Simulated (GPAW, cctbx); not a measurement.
# What do these deviations say about the bonding?

NiS, P6_3/mmc (no. 194), a = 3.4672 Å, b = 3.4672 Å, c = 5.1830 Å, α = 90.00°, β = 90.00°, γ = 120.00°.

```
atom  mult.    x    y    z
 Ni1      2    0    0    0
  S1      2  1/3  2/3  1/4
```

The structure was built from the NiAs structure type, with a starting volume within about 10 % of a database entry's, and then relaxed; it need not be the stable form.

Absolute values of the static structure factors of the conventional cell from DFT (PBE, GPAW) against free spherical atoms, in electrons:

| hkl | d (Å) | free atoms | crystal |
| --- | --- | --- | --- |
| 100 | 3.003 | 34.57 | 34.88 |
| 101 | 2.598 | 19.63 | 19.75 |
| 002 | 2.591 | 22.02 | 22.26 |
| 102 | 1.962 | 50.06 | 50.14 |
| 110 | 1.734 | 56.41 | 56.40 |
| 200 | 1.501 | 26.46 | 26.42 |
| 103 | 1.498 | 14.85 | 14.79 |
| 201 | 1.442 | 14.58 | 14.43 |
| 112 | 1.441 | 17.35 | 17.48 |
| 202 | 1.299 | 39.91 | 40.05 |

**Question.** Which way does charge move, and which reflections show it best?

Project each element's phase sum on the total phase. At low angle |F| should rise if density moves to atoms that scatter in phase and fall if it moves to atoms that scatter against it.

| hkl | Ni in phase | S in phase | change (e) | (%) |
| --- | --- | --- | --- | --- |
| 100 | +2.0 | -1.0 | +0.32 | +0.9 |
| 101 | 0.0 | +1.7 | +0.12 | +0.6 |
| 002 | +2.0 | -2.0 | +0.23 | +1.1 |
| 102 | +2.0 | +1.0 | +0.07 | +0.1 |
| 110 | +2.0 | +2.0 | -0.01 | 0.0 |
| 200 | +2.0 | -1.0 | -0.04 | -0.1 |
| 103 | 0.0 | +1.7 | -0.06 | -0.4 |
| 201 | 0.0 | +1.7 | -0.15 | -1.0 |

Low-angle reflections that set elements apart and change by more than 0.05 e: 100, 101 and 002. The real-space density gives Voronoi charges Ni -0.06, S +0.06 e. The signs that these charges predict hold for 100 and 002 and fail for 101, so the simple rule can't give the direction here. The reflections see the density near the nuclei and the atoms' change of size and shape; Voronoi cells count what crosses the midplanes.

Wall times of the underlying runs (NiS), on shared hosts:

| program | run | level | atoms | k-mesh | cutoff | hardware | wall time |
| --- | --- | --- | --- | --- | --- | --- | --- |
| GPAW | relaxation | PBE, spin-polarised | 4 | 5×5×3 | 570 eV | 4 MPI ranks of Arm Neoverse N1 | 1.7 min |
| GPAW | SCF and density | PBE, spin-polarised | 4 | 6×6×4 | 450 eV | 4 MPI ranks of Arm Neoverse N1 | 36 s |
| cctbx | structure factors | – | – | – | – | 1 thread of Arm Neoverse N1 | 0.43 s |

Each time is that of one step. Some steps read the files of earlier runs, which need not all be listed here.

[Outputs are excerpts: Python notices, other lines and further rows are left out; steps that failed or that the build refused (PBEsol, TPSS) are not shown.]

[Logs are printed without paths, hosts, clocks, repeated set-up lines and the standing remarks that a program may print on its own settings, such as how far it seeks lower states.]
